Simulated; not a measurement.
# TiO2 monolayer (2H): energy less the reference against strain, fitted and tested on a withheld row

System: TiO2 monolayer (2H), 1 Ti and 2 O in the cell. From the study “TiO2 monolayer (2H): modes against uniaxial strain along a, the zigzag direction, with the width clamped”.

Method: DFT PBE, scalar-relativistic, plane waves, PAW; PAW set soft_1. Settings shared by all rows: cutoff 420 eV. The width is clamped, so the contraction across the strain that a free sheet shows is left out. The starting cell was built on a prototype and not taken from a measurement. Only the zone centre was solved, so an instability at another wavevector cannot show here.

Energies are extrapolated to zero smearing, and E0 is that at rest; imaginary frequencies occur in the series; the cell is clamped and the atoms are relaxed.

Results; the value marked ? is withheld:

| strain (%) | energy less the reference (meV/atom) |
| --- | --- |
| -3 | ? |
| -2 | 5.39 |
| -1 | 1.32 |
| 0 | 0.00 |
| 1 | 1.26 |
| 2 | 4.94 |
| 3 | 10.86 |
| 4 | 18.86 |
| 5 | 28.78 |

Q: Choose a law, fit it, and give the withheld energy less the reference (strain = -3 %).

**Law.** Counted from rest, the energy starts with the square of the strain, and a cubic term holds the first anharmonic part. In symbols, E = c2 x² + c3 x³, x in %, with energy less the reference in meV/atom.

**Fit.** Least squares on 7 rows gives c2 = 1.2907 and c3 = -0.027924.

| strain (%) | computed | fit | computed − fit |
| --- | --- | --- | --- |
| -2 | 5.39 | 5.386 | 0.004 |
| -1 | 1.32 | 1.319 | 0.001 |
| 1 | 1.26 | 1.263 | -0.003 |
| 2 | 4.94 | 4.939 | 0.001 |
| 3 | 10.86 | 10.862 | -0.002 |
| 4 | 18.86 | 18.864 | -0.004 |
| 5 | 28.78 | 28.777 | 0.003 |

The cubic term is negative, so stretching costs less than compression of the same size.

**Prediction.** At strain = -3 % the law predicts 12.370 meV/atom. The computed value is 12.41 meV/atom, 0.040 above the prediction. The row lies beyond the fitted rows, so this is an extrapolation. The miss is 14 times the rms residual of the fit, 0.003.

Measured cost of this study's runs, whether or not they are used above (PBE, TiO2, 3 atoms, cutoff 420 eV), all on 4 threads of Arm Neoverse N1, shared host:

| run | k-mesh | runs | wall time |
| --- | --- | --- | --- |
| cell relaxation | 9×9×1 | 1 | 22 s |
| cell relaxation | 12×12×1 | 2 | 10 to 13 s each |
| DFPT phonons | 12×12×1 | 9 | 49 to 77 s each |
| relaxation of atoms | 12×12×1 | 8 | 31 to 43 s each |

[Hosts, paths, dates, database ids (printed as entryN), source tags and the programs' standing remarks are cut or masked in the printed files.]
